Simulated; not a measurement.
# Nb2NF2 MXene monolayer in a perpendicular field, part 3 of 3

What dipole does a perpendicular field induce in the Nb2NF2 MXene monolayer? A positive field points along +c.

Plane-wave DFT, PBE-D3(BJ), built-in PAW.

So far. Step 8 (Single point, field 0.3 V/Å): The dipole is 0.0767 e·Å.

**9. Response, atoms held**

This step: plane-wave DFT, PBE-D3(BJ), built-in PAW; response to a field along the normal, atoms held.

The dipoles give the slope, and the difference of two potentials shows where the field is screened.

This step gave:

| Quantity | Value |
| --- | --- |
| equivalent conductor thickness p/(ε₀AE) | 5.048 Å |
| distance between the outer atoms | 4.680 Å |

The dipole of the cell by applied field:

| applied field (V/Å) | dipole of the cell (e·Å) |
| --- | --- |
| -0.050 | -0.0128 |
| 0.000 | -1.3e-6 |
| 0.050 | 0.0128 |
| 0.100 | 0.0255 |
| 0.200 | 0.0511 |
| 0.300 | 0.0767 |

Local field over the applied field, running mean. From the potentials at -0.05 and 0.05 V/Å; running mean over 2.5 Å. The local field over applied field by z:

| z (Å) | local field over applied field |
| --- | --- |
| 4.5 | 1.000 |
| 5.0 | 1.000 |
| 5.5 | 0.999 |
| 6.0 | 0.996 |
| 6.5 | 0.985 |
| 7.0 | 0.950 |
| 7.5 | 0.869 |
| 8.0 | 0.747 |
| 8.5 | 0.596 |
| 9.0 | 0.437 |
| 9.5 | 0.280 |
| 10.0 | 0.159 |
| 10.5 | 0.0756 |
| 11.0 | 0.0350 |
| 11.5 | 0.0280 |
| 12.0 | 0.0573 |
| 12.5 | 0.124 |
| 13.0 | 0.232 |
| 13.5 | 0.379 |
| 14.0 | 0.539 |
| 14.5 | 0.695 |
| 15.0 | 0.830 |
| 15.5 | 0.927 |
| 16.0 | 0.976 |
| 16.5 | 0.993 |
| 17.0 | 0.998 |
| 17.5 | 0.999 |
| 18.0 | 1.000 |
| 18.5 | 1.000 |

Electrons, planar mean, per unit field. The induced electron density by z:

z (Å), induced electron density (e/Å³ per V/Å) and a bar from the least value:
```
     4.11    0.00000 ###############
     4.54    0.00000 ###############
     4.96    0.00000 ###############
     5.24    0.00000 ###############
     5.67    0.00001 ###############
     6.10    0.00002 ###############
     6.52    0.00006 ###############
     6.80    0.00012 ################
     7.23    0.00036 #################
     7.65    0.00097 ####################
     8.08    0.00225 ##########################
     8.36    0.00314 ##############################
     8.79    0.00177 #######################
     9.21    0.00231 ##########################
     9.64    0.00069 ##################
     9.92    0.00056 ##################
    10.35    0.00153 ######################
    10.77    0.00050 #################
    11.20    0.00041 #################
    11.48   -0.00041 #############
    11.91   -0.00050 #############
    12.33   -0.00153 ########
    12.76   -0.00056 ############
    13.04   -0.00069 ############
    13.47   -0.00231 ####
    13.89   -0.00177 #######
    14.32   -0.00314 
    14.60   -0.00225 ####
    15.03   -0.00097 ##########
    15.45   -0.00036 #############
    15.88   -0.00012 ##############
    16.16   -0.00006 ###############
    16.58   -0.00002 ###############
    17.01   -0.00001 ###############
    17.44    0.00000 ###############
    17.72    0.00000 ###############
    18.14    0.00000 ###############
    18.57    0.00000 ###############
```

By hand: between -0.05 and 0.05 V/Å the dipole changes by 0.02555 e·Å, a slope of 0.2555 e·Å²/V. A perfect conductor of thickness t has p = ε₀AEt, so t = 180.95 × 0.2555 / 9.158 = 5.05 Å (e/ε₀ = 180.95 V·Å, A in Å²).

The induced dipole is that of a conductor 5.05 Å thick.

**10. Field on, atoms free, field 0.1 V/Å**

This step: plane-wave DFT, PBE-D3(BJ), built-in PAW.

Now the atoms may follow the field. A weak field makes forces of meV/Å to tens of meV/Å, so the force tolerance is set well below the usual one.

The input, input.yaml:

```yaml
crystal:
  lattice:
    - [3.2518036395, 0.0, 0.0]
    - [-1.6259018198, 2.8161445599, 0.0]
    - [0.0, 0.0, 22.6799314963]
  atoms:
    - { symbol: F, position: [0.3333333333, 0.6666666667, 0.3968265954] }
    - { symbol: Nb, position: [0.6666666667, 0.3333333333, 0.4551335137] }
    - { symbol: "N", position: [0.0, 0.0, 0.5] }
    - { symbol: Nb, position: [0.3333333333, 0.6666666667, 0.5448664863] }
    - { symbol: F, position: [0.6666666667, 0.3333333333, 0.6031734046] }
kpoints:
  mp_grid: { grid: [12, 12, 1] }
hamiltonian:
  xc: pbe
  dispersion: d3bj
scf:
  occupations: { method: fermi_dirac, width: 0.05 }
  convergence: { dr2_threshold: 1.0e-10 }
efield:
  axis: 3
  dipole_correction: true
  ramp_position: 0.97
  ramp_width: 0.06
  amplitude: 0.1
relax:
  f_tol: 0.001
  max_steps: 60
output:
  write_potential: true
  write_density: true
  volumetric_format: npy
```

Started as:

```sh
$ dft run input.yaml --threads 4 --pin off --max-ram 6144MiB --backend cpu --events-out ev --progress --plain --runs-dir out
```

Numbers of over 12 decimals in the logs are rounded to 6 here.

Log:

```text
[...]
Crystal: 5 atoms, lattice volume = 207.693 Å³
Basis set: ecut = 420 eV, 4155 PW (Γ), exchange–correlation on 48×48×320 points (8 copies of the dense FFT grid, shifted against one another)
Bands: 28, of which v1, the nominal top of the filled ones, is band 23 counted from 1 (22 counted from 0)
Symmetry: 6 space group operations
k-points: 19 of 144 (time reversal used)
[...]
SCF iter   1: F=—  HF=-11115.502125 eV  |F-HF|=—  |Δ(HF+E_count)|=         —  Δρ=8.81e-2  dr2=2.17e1  ethr=3.10e-3  p=0.031 e·Å  D=2.69e-2 V/Å  ΔV_dip=-0.61 eV  dr2_dipole=1.75e-4  V_vac-E_F(+/−)=5.98/4.60 eV  ⟨swp⟩=9.4  Hψ=3069  notcnv=0
[...]
SCF iter  11: F=-11109.685133 eV  HF=-11109.685133 eV  |F-HF|=1.36e-9  |Δ(HF+E_count)|=   2.92e-8  Δρ=2.24e-7  dr2=8.68e-11  ethr=1.00e-12  p=0.026 e·Å  D=2.23e-2 V/Å  ΔV_dip=-0.50 eV  dr2_dipole=5.56e-12  V_vac-E_F(+/−)=4.66/3.17 eV  ⟨swp⟩=8.0  Hψ=3767  notcnv=0
SCF 1 converged in 11 iterations: F = -11109.685133 eV  dr2 = 8.68e-11
[...]
relax step   1: F+E_penalty+E_count = -11109.68513293 eV  Δ(F+E_penalty+E_count) = +0.000e0 eV  max|allowed force component| = 3.739e-2 eV/Å  Δτ_max = 0.0000 Å  (11 SCF iters, accepted)
[...]
SCF iter   8: F=-11109.685263 eV  HF=-11109.685263 eV  |F-HF|=8.73e-11  |Δ(HF+E_count)|=   2.39e-9  Δρ=6.30e-8  dr2=4.96e-12  ethr=1.00e-12  p=0.029 e·Å  D=2.54e-2 V/Å  ΔV_dip=-0.58 eV  dr2_dipole=2.19e-13  V_vac-E_F(+/−)=4.62/3.20 eV  ⟨swp⟩=8.0  Hψ=3099  notcnv=0
SCF 2 converged in 8 iterations: F = -11109.685263 eV  dr2 = 4.96e-12
relax step   2: F+E_penalty+E_count = -11109.68526294 eV  Δ(F+E_penalty+E_count) = -1.300e-4 eV  max|allowed force component| = 1.094e-2 eV/Å  Δτ_max = 0.0034 Å  (8 SCF iters, accepted)
SCF iter   1: F=—  HF=-11109.685347 eV  |F-HF|=—  |Δ(HF+E_count)|=         —  Δρ=5.87e-5  dr2=1.18e-5  ethr=3.02e-7  p=0.029 e·Å  D=2.54e-2 V/Å  ΔV_dip=-0.58 eV  dr2_dipole=1.23e-6  V_vac-E_F(+/−)=4.62/3.21 eV  ⟨swp⟩=2.0  Hψ=1012  notcnv=0  defer=4
[...]
SCF iter   7: F=-11109.685276 eV  HF=-11109.685276 eV  |F-HF|=8.73e-11  |Δ(HF+E_count)|=  7.37e-10  Δρ=6.75e-8  dr2=7.61e-12  ethr=1.00e-12  p=0.028 e·Å  D=2.47e-2 V/Å  ΔV_dip=-0.56 eV  dr2_dipole=8.39e-13  V_vac-E_F(+/−)=4.63/3.20 eV  ⟨swp⟩=8.1  Hψ=3133  notcnv=0
SCF 3 converged in 7 iterations: F = -11109.685276 eV  dr2 = 7.61e-12
relax step   3: F+E_penalty+E_count = -11109.68527634 eV  Δ(F+E_penalty+E_count) = -1.340e-5 eV  max|allowed force component| = 6.486e-3 eV/Å  Δτ_max = 0.0009 Å  (7 SCF iters, accepted)
[...]
relax step   4: F+E_penalty+E_count = -11109.68527825 eV  Δ(F+E_penalty+E_count) = -1.908e-6 eV  max|allowed force component| = 5.146e-3 eV/Å  Δτ_max = 0.0003 Å  (6 SCF iters, accepted)
[...]
relax step   5: F+E_penalty+E_count = -11109.68528030 eV  Δ(F+E_penalty+E_count) = -2.053e-6 eV  max|allowed force component| = 1.489e-3 eV/Å  Δτ_max = 0.0005 Å  (7 SCF iters, accepted)
SCF iter   1: F=—  HF=-11109.685239 eV  |F-HF|=—  |Δ(HF+E_count)|=         —  Δρ=1.00e-5  dr2=1.95e-7  ethr=3.34e-9  p=0.028 e·Å  D=2.48e-2 V/Å  ΔV_dip=-0.56 eV  dr2_dipole=3.07e-8  V_vac-E_F(+/−)=4.63/3.20 eV  ⟨swp⟩=3.3  Hψ=1669  notcnv=0  defer=4
[...]
SCF iter   6: F=-11109.685280 eV  HF=-11109.685280 eV  |F-HF|=2.55e-11  |Δ(HF+E_count)|=  4.55e-11  Δρ=1.10e-7  dr2=1.56e-11  ethr=1.00e-12  p=0.028 e·Å  D=2.48e-2 V/Å  ΔV_dip=-0.56 eV  dr2_dipole=3.56e-15  V_vac-E_F(+/−)=4.63/3.20 eV  ⟨swp⟩=8.0  Hψ=3092  notcnv=0
SCF 6 converged in 6 iterations: F = -11109.685280 eV  dr2 = 1.56e-11
relax step   6: F+E_penalty+E_count = -11109.68528045 eV  Δ(F+E_penalty+E_count) = -1.452e-7 eV  max|allowed force component| = 5.680e-5 eV/Å  Δτ_max = 0.0001 Å  (6 SCF iters, accepted)
[...]
the band table was solved once a step of the walk had ended and its energy, with any forces and stress, was formed, with the checks that follow a solve (2848 applications of the Hamiltonian). They found nothing against the state; the energy, forces and stress were not computed again (output.eigenvalues in the input reference)
[...]
SCF converged after 6 iterations
Free energy (F): -11109.685280 eV
[...]
Internal energy: -11109.671866 eV  (E = F + TS)
E sigma→0 (E₀):  -11109.678573 eV
Entropy (-TS):   -0.013415 eV (-2.683 meV/atom)
Fermi energy:    1.578748 eV
Dipole field:    D = 0.024815 V/Å  (p = 0.028482 e·Å, saw-weighted, corrected)
Work function:   not extracted (applied field tilts the vacuum); planar V_es + V_field profile in the machine report
[...]
--- Forces (eV/Å), atoms counted from 1 ---
  atom   1  F      0.00000000    -0.00000000    -0.00002023
  atom   2  Nb    -0.00000000     0.00000000     0.00005686
  atom   3  N      0.00000000    -0.00000000     0.00001246
  atom   4  Nb     0.00000000    -0.00000000    -0.00001775
  atom   5  F     -0.00000000     0.00000000    -0.00003106
  max |Σ_I F_I| component: 2.69e-7 eV/Å
--- Band table (eV; the first three rows and the last of 19) ---
  k-point 0: bands = [... 19 lower, -4.4303, -0.6994, -0.6994, 1.4077, 1.8755, 2.7659, 2.7659, 3.1738, ... 1 higher]
  k-point 1: bands = [... 19 lower, -4.3992, -0.8365, -0.5672, 1.3565, 2.0500, 2.6554, 2.7590, 2.9430, ... 1 higher]
  k-point 2: bands = [... 19 lower, -4.3805, -1.1389, -0.1988, 1.1734, 2.1028, 2.8102, 2.8999, 3.0540, ... 1 higher]
  k-point 18: bands = [... 19 lower, -4.5432, 0.0785, 0.0888, 0.1259, 3.2402, 3.2512, 3.5253, 4.6461, ... 1 higher]
--- Relaxed structure (6 steps of the walk, 6 accepted, 0 SCFs on fresh bases) ---
  F+E_penalty+E_count = -11109.68528045 eV   max|allowed force component| = 5.680e-5 eV/Å
  atoms:
    - { symbol: F, position: [0.333333, 0.666667, 0.396720] }
    - { symbol: Nb, position: [0.666667, 0.333333, 0.455216] }
    - { symbol: N, position: [0, 0, 0.500018] }
    - { symbol: Nb, position: [0.333333, 0.666667, 0.544958] }
    - { symbol: F, position: [0.666667, 0.333333, 0.603087] }
```

Wall time 11 s (4 threads of Intel Xeon Platinum 8375C at 2.90GHz (Ice Lake), shared host); peak memory 0.55 GiB; 40 s of CPU time.

No atom moved by 0.005 Å in the relaxation.

Numbers from this step:

| Quantity | Value |
| --- | --- |
| energy at zero smearing | -11109.6786 eV |
| dipole along the normal | 0.02848 e·Å |

The relaxation took 6 steps and lowered the energy by 1.5e-4 eV; the largest force on the free atoms ends at 5.7e-5 eV/Å.

The dipole is 0.0285 e·Å.

**11. Relaxing in the field, field -0.1 V/Å**

The opposite sign, again from the field-free geometry; the difference of the two cancels what relaxes without a field.

Changes to input.yaml since step 10:

```diff
@@ -24,3 +24,3 @@
   ramp_width: 0.06
-  amplitude: 0.1
+  amplitude: -0.1
 relax:
```

Log:

```text
[...]
Crystal: 5 atoms, lattice volume = 207.693 Å³
Basis set: ecut = 420 eV, 4155 PW (Γ), exchange–correlation on 48×48×320 points (8 copies of the dense FFT grid, shifted against one another)
Bands: 28, of which v1, the nominal top of the filled ones, is band 23 counted from 1 (22 counted from 0)
Symmetry: 6 space group operations
k-points: 19 of 144 (time reversal used)
[...]
--- Relaxed structure (6 steps of the walk, 6 accepted, 0 SCFs on fresh bases) ---
  F+E_penalty+E_count = -11109.68528045 eV   max|allowed force component| = 5.658e-5 eV/Å
  atoms:
    - { symbol: F, position: [0.333333, 0.666667, 0.396913] }
    - { symbol: Nb, position: [0.666667, 0.333333, 0.455042] }
    - { symbol: N, position: [0, 0, 0.499982] }
    - { symbol: Nb, position: [0.333333, 0.666667, 0.544784] }
    - { symbol: F, position: [0.666667, 0.333333, 0.603280] }
[key lines of the parts left out:]
SCF converged after 6 iterations
Free energy (F): -11109.685280 eV
Fermi energy:    1.578748 eV
Dipole field:    D = -0.024815 V/Å  (p = -0.028482 e·Å, saw-weighted, corrected)
```

Wall time 9.5 s (4 threads); peak memory 0.55 GiB; 36 s of CPU time.

No atom moved by 0.005 Å in the relaxation.

This step gave:

| Item | Value |
| --- | --- |
| dipole along the normal | -0.02848 e·Å |

The relaxation took 6 steps and lowered the energy by 1.5e-4 eV; the largest force on the free atoms ends at 5.7e-5 eV/Å.

The dipole is -0.0285 e·Å.

**12. Response, atoms relaxed**

This step: plane-wave DFT, PBE-D3(BJ), built-in PAW; response to a field along the normal, atoms relaxed.

The same analysis on the two relaxed runs holds the ionic part too; their mesh is coarser, so small differences from the held value can come from that.

Numbers from this step:

* equivalent conductor thickness p/(ε₀AE): 5.628 Å

Dipole of the cell against applied field:

| applied field (V/Å) | dipole of the cell (e·Å) |
| --- | --- |
| -0.1000 | -0.0285 |
| 0.1000 | 0.0285 |

Local field over the applied field, running mean. From the potentials at -0.1 and 0.1 V/Å; running mean over 2.5 Å. Table of local field over applied field by z:

z (Å), local field over applied field and a bar from the least value:
```
     4.11      1.000 ##############################
     4.54      1.000 ##############################
     4.96      1.000 ##############################
     5.24      0.999 ##############################
     5.67      0.998 ##############################
     6.10      0.994 ##############################
     6.52      0.980 ##############################
     6.80      0.957 #############################
     7.23      0.807 #########################
     7.65      0.802 #########################
     8.08      0.850 ##########################
     8.36      0.816 #########################
     8.79      0.541 ###################
     9.21      0.198 ##########
     9.64      0.071 #######
     9.92      0.083 #######
    10.35      0.055 #######
    10.77     -0.118 ##
    11.20     -0.215 
    11.48     -0.215 
    11.91     -0.118 ##
    12.33      0.055 #######
    12.76      0.083 #######
    13.04      0.071 #######
    13.47      0.198 ##########
    13.89      0.541 ###################
    14.32      0.816 #########################
    14.60      0.850 ##########################
    15.03      0.802 #########################
    15.45      0.807 #########################
    15.88      0.957 #############################
    16.16      0.980 ##############################
    16.58      0.994 ##############################
    17.01      0.998 ##############################
    17.44      0.999 ##############################
    17.72      1.000 ##############################
    18.14      1.000 ##############################
    18.57      1.000 ##############################
```

Electrons, planar mean, per unit field. The induced electron density by z:

| z (Å) | induced electron density (e/Å³ per V/Å) |
| --- | --- |
| 5.5 | 4.3e-6 |
| 6.0 | 1.6e-5 |
| 6.5 | 6.0e-5 |
| 7.0 | 2.4e-4 |
| 7.5 | 9.9e-4 |
| 8.0 | 0.00491 |
| 8.5 | 0.0295 |
| 9.0 | -5.9e-4 |
| 9.5 | -0.0424 |
| 10.0 | -0.0257 |
| 10.5 | 0.0106 |
| 11.0 | 0.0175 |
| 11.5 | -0.00757 |
| 12.0 | -0.0213 |
| 12.5 | 0.0111 |
| 13.0 | 0.0391 |
| 13.5 | 0.0333 |
| 14.0 | -0.0395 |
| 14.5 | -0.00924 |
| 15.0 | -0.00172 |
| 15.5 | -4.0e-4 |
| 16.0 | -9.9e-5 |
| 16.5 | -2.6e-5 |
| 17.0 | -7.0e-6 |
| 17.5 | -2.0e-6 |

The induced dipole is that of a conductor 5.63 Å thick.

**13. A changed input: efield.amplitude = -0.3**

This step: plane-wave DFT, PBE-D3(BJ), built-in PAW.

A run with a changed input: it repeats the earlier run at 0.05 V/Å with efield.amplitude from 0.05 to -0.3.

Changes to input.yaml since step 11:

```diff
@@ -12,3 +12,6 @@
 kpoints:
-  mp_grid: { grid: [12, 12, 1] }
+  mp_grid: { grid: [18, 18, 1] }
+  band_path:
+    path: [[0, 0, 0], [0.5, 0, 0], [0.33333333, 0.33333333, 0], [0, 0, 0]]
+    npoints: 16
 hamiltonian:
@@ -24,6 +27,3 @@
   ramp_width: 0.06
-  amplitude: -0.1
-relax:
-  f_tol: 0.001
-  max_steps: 60
+  amplitude: -0.3
 output:
```

Log:

```text
[...]
Crystal: 5 atoms, lattice volume = 207.693 Å³
Basis set: ecut = 420 eV, 4155 PW (Γ)
Bands: 28, of which v1, the nominal top of the filled ones, is band 23 counted from 1 (22 counted from 0)
Symmetry: 6 space group operations
k-points: 37 of 324 (time reversal used)
[...]
SCF iter   1: F=—  HF=-11115.514574 eV  |F-HF|=—  |Δ(HF+E_count)|=         —  Δρ=8.81e-2  dr2=2.17e1  ethr=3.10e-3  p=-0.093 e·Å  D=-8.12e-2 V/Å  ΔV_dip=1.84 eV  dr2_dipole=1.71e-3  V_vac-E_F(+/−)=3.27/7.43 eV  ⟨swp⟩=9.3  Hψ=5960  notcnv=0
[...]
SCF iter  12: F=-11109.693058 eV  HF=-11109.693058 eV  |F-HF|=4.37e-11  |Δ(HF+E_count)|=  6.29e-10  Δρ=8.66e-8  dr2=2.40e-11  ethr=1.00e-12  p=-0.077 e·Å  D=-6.68e-2 V/Å  ΔV_dip=1.52 eV  dr2_dipole=2.82e-12  V_vac-E_F(+/−)=1.73/6.21 eV  ⟨swp⟩=6.2  Hψ=3517  notcnv=0
SCF 1 converged in 12 iterations: F = -11109.693058 eV  dr2 = 2.40e-11
[...]
SCF converged after 12 iterations
Free energy (F): -11109.693058 eV
[...]
Internal energy: -11109.679668 eV  (E = F + TS)
E sigma→0 (E₀):  -11109.686363 eV
Entropy (-TS):   -0.013390 eV (-2.678 meV/atom)
Fermi energy:    1.566101 eV
Dipole field:    D = -0.066808 V/Å  (p = -0.076681 e·Å, saw-weighted, corrected)
Work function:   not extracted (applied field tilts the vacuum); planar V_es + V_field profile in the machine report
[...]
--- Band table (eV; the first three rows and the last of 37) ---
  k-point 0: bands = [... 19 lower, -4.4283, -0.7033, -0.7033, 1.4026, 1.8711, 2.7631, 2.7631, 3.1353, ... 1 higher]
  k-point 1: bands = [... 19 lower, -4.4123, -0.7679, -0.6439, 1.3834, 1.9658, 2.6756, 2.7572, 2.9905, ... 1 higher]
  k-point 2: bands = [... 19 lower, -4.3837, -0.9304, -0.4718, 1.3035, 2.0948, 2.6816, 2.7626, 2.9133, ... 1 higher]
  k-point 36: bands = [... 19 lower, -4.5456, 0.0750, 0.0854, 0.1223, 3.2380, 3.2470, 3.5230, 4.6361, ... 1 higher]
```

The job ended after 8.3 s (4 threads; peak memory 0.63 GiB; 32 s of CPU time).

This step gave:

```yaml
energy_at_zero_smearing: -11109.6864 eV
dipole_along_the_normal: -0.07668 e·Å
```

The electronic bands at the labelled points (eV, zero at the Fermi level):

| point | band 20 | band 21 | band 22 | band 23 | band 24 | band 25 | band 26 | band 27 |
| --- | --- | --- | --- | --- | --- | --- | --- | --- |
| Γ | -5.99 | -2.27 | -2.27 | -0.16 | 0.30 | 1.20 | 1.20 | 1.57 |
| halfway | -6.00 | -3.06 | -1.23 | -0.52 | 0.65 | 1.40 | 1.42 | 2.12 |
| M | -5.92 | -3.67 | 0.22 | 0.33 | 1.15 | 1.58 | 1.82 | 2.57 |
| halfway | -6.02 | -3.00 | -0.61 | -0.33 | 1.57 | 1.78 | 1.83 | 2.74 |
| K | -6.11 | -1.49 | -1.48 | -1.44 | 1.67 | 1.68 | 1.96 | 3.07 |
| halfway | -6.02 | -2.73 | -1.88 | 0.15 | 0.80 | 1.25 | 1.56 | 2.12 |
| Γ | -5.99 | -2.27 | -2.27 | -0.16 | 0.30 | 1.20 | 1.20 | 1.57 |

| quantity | this run | earlier run | difference |
| --- | --- | --- | --- |
| dipole along the normal (e·Å) | -0.07668 | 0.01277 | -0.089 |

The applied field differs, and the slope found earlier predicts a dipole of -0.0766 e·Å; this run gives -0.0767 e·Å, in line with it.

**14. Summary of results**

* gap without field: none
* work function, upper face: 3.92 eV
* equivalent conductor thickness, atoms held: 5.05 Å
* equivalent conductor thickness, atoms relaxed: 5.63 Å

The induced dipole equals that of a perfect conductor 5.05 Å thick, while the outer atoms lie 4.68 Å apart. Letting the atoms follow the field adds 0.58 Å to the equivalent conductor thickness: the ionic part of the response. There is no gap over 0.03 eV, with or without the field. The first relaxation ran with spin and lost its moment, and the later runs have none; other magnetic states were not tried. Spin-orbit coupling is left out. The MXene's terminations sit over the metal atoms of its far layer; the site over carbon or nitrogen, which some compounds prefer, was not run.

[Logs are printed without paths, hosts, clocks, repeated set-up lines and the standing remarks that a program may print on its own settings, such as how far it seeks lower states.]

[Hosts, paths, dates, database ids (printed as entryN), source tags and the programs' standing remarks are cut or masked in the printed files.]

[Maps of the electrostatic potential energy from the program leave out the sawtooth potential of an applied field or a dipole correction, so their vacuum need not be flat; planar profiles and work functions include it.]
